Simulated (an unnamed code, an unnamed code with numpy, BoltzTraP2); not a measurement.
# Sr2TeO (invented, started as CuAu-ordered zincblende): band edges, effective masses and transport

Wanted: the gap, valleys, effective masses and constant-relaxation-time transport of Sr2TeO (invented, started as CuAu-ordered zincblende).

Main program and level: unnamed code; DFT PBE, scalar-relativistic, plane waves, PAW.

**1. Starting point**

The structure is tetragonal, space group P-4m2 (No. 115). The conventional cell has a = 4.834 Å, b = 4.834 Å, c = 6.836 Å, α = 90.00°, β = 90.00°, γ = 90.00°. O has 4 Sr at 2.96 Å nearest. Te has 4 Sr at 2.96 Å nearest. Nearest to Sr lie 2 O at 2.96 Å and 2 Te at 2.96 Å. Farther neighbours and most contacts between anions are not listed.

As a file:

```cif
data_structure
_symmetry_space_group_name_H-M 'P 1'
_symmetry_Int_Tables_number 1
_cell_length_a 4.8337
_cell_length_b 4.8337
_cell_length_c 6.8358
_cell_angle_alpha 90.000
_cell_angle_beta 90.000
_cell_angle_gamma 90.000
_cell_volume 159.71
loop_
_atom_site_label
_atom_site_type_symbol
_atom_site_fract_x
_atom_site_fract_y
_atom_site_fract_z
_atom_site_occupancy
O1 O 0.00000 0.00000 0.00000 1
Te2 Te 0.50000 0.50000 0.50000 1
Sr3 Sr 0.00000 0.50000 0.25000 1
Sr4 Sr 0.50000 0.00000 0.75000 1
```

**2. A first look on a coarse mesh**

A cheap first run: it tells metal from semiconductor and sets the mesh and the occupations of what follows.

File input.yaml:

```yaml
crystal:
  lattice:
    - [4.83366, 0.0, 0.0]
    - [0.0, 4.83366, 0.0]
    - [0.0, 0.0, 6.83583]
  atoms:
    - { symbol: O, position: [0.0, 0.0, 0.0] }
    - { symbol: Te, position: [0.5, 0.5, 0.5] }
    - { symbol: Sr, position: [0.0, 0.5, 0.25] }
    - { symbol: Sr, position: [0.5, 0.0, 0.75] }
kpoints:
  mp_grid: { grid: [4, 4, 4] }
hamiltonian:
  xc: pbe
scf:
  occupations: { method: gaussian, width: 0.1 }
output:
  forces: true
  stress: true
  eigenvalues: true
```

Run with:

```bash
$ dft run input.yaml --threads 2 --pin off --max-ram 5120MiB --backend cpu --events-out ev --progress --plain --runs-dir out
```

Planned after this: rough relaxation; relaxation; tight relaxation; band mesh and path; curvature at the band edges; boltzmann transport at constant relaxation time; the same bands in BoltzTraP2; transport again, with the gap or the interpolation changed.

Before running: what should come out for the gap?

Sr2TeO (invented, started as CuAu-ordered zincblende) has a direct gap of 1.34 eV at this level, from Γ to Γ, with conductivity masses of 0.28 mₑ (from the curvature) for electrons and 0.86 mₑ for holes. The conduction valley is strongly anisotropic: its heaviest mass is 5.6 times its lightest. At 1e20 cm⁻³ and 300 K the power factor over τ is larger for holes, by a factor of 4.7; equal relaxation times are assumed, which favours heavy bands.

```
gap                                                      : 1.340 eV, direct
valence-band maximum                                     : Γ
conduction-band minimum                                  : Γ
electron masses (mₑ)                                     : 0.129, 0.724, 0.724
hole masses (mₑ)                                         : 0.517, 1.3, 1.3
Seebeck coefficient at 300 K, n-type 1e19 cm⁻³ (x, y, z) : -192, -192, -188 µV/K
Seebeck coefficient at 300 K, p-type 1e19 cm⁻³ (x, y, z) : 465, 465, 392 µV/K
```

Between 1e17 and 1e18 cm⁻³ the Seebeck coefficient of holes falls by 198 µV/K, the (k/e) ln 10 = 198 µV/K a decade of a non-degenerate gas. At 300 K and 1e18 cm⁻³ the holes give a Lorenz number of 2.52e-8 V²/K², against 1.86e-8 for one parabolic band: non-parabolic or further bands raise it, and so does an edge that the interpolation resolves poorly, so the value is rough. Semilocal functionals usually give gaps that are too small, and light masses that are too light along with them. Spin–orbit coupling is left out, which can shift and split bands of the heavier elements. The structure was built on a prototype and is not known to exist; its stability against other structures was not tested. Principal masses come from a fit over all directions and scatter against single directions by up to about 15 % where the bands are not parabolic. Heavy hole masses rest on level differences of a few meV, which the changing plane-wave count disturbs at this cutoff; they can be off by a quarter.

Measured cost of this study's runs, whether or not they are used above (PBE, Sr2TeO, 4 atoms), all on 2 threads of Intel Xeon Platinum 8259CL at 2.50GHz (Skylake/Cascade Lake), shared host:

| program | run | k-mesh | cutoff | dense mesh | runs | wall time |
| --- | --- | --- | --- | --- | --- | --- |
| unnamed code | SCF | 4×4×4 | 420 eV | – | 1 | 7.5 s |
| unnamed code | cell relaxation | 4×4×4 | 420 eV | – | 1 | 64 s |
| unnamed code | cell relaxation | 6×6×6 | 420 eV | – | 2 | 26 to 27 s each |
| unnamed code | SCF, dense-mesh levels and bands, from a saved state | 6×6×6 | 420 eV | 12×12×12 | 1 | 32 s |
| unnamed code | SCF and states at listed k-points, from a saved state | 6×6×6 | 420 eV | – | 1 | 25 s |
| BoltzTraP2 | BoltzTraP2 interpolation and integration | – | – | 12×12×12 | 1 | 6.5 s |

[Launcher and loader lines and one remark on files are left out of these logs.]

[Logs are printed without paths, hosts, clocks, repeated set-up lines and the standing remarks that a program may print on its own settings, such as how far it seeks lower states.]

[Hosts, paths, dates, database ids (printed as entryN), source tags and the programs' standing remarks are cut or masked in the printed files.]
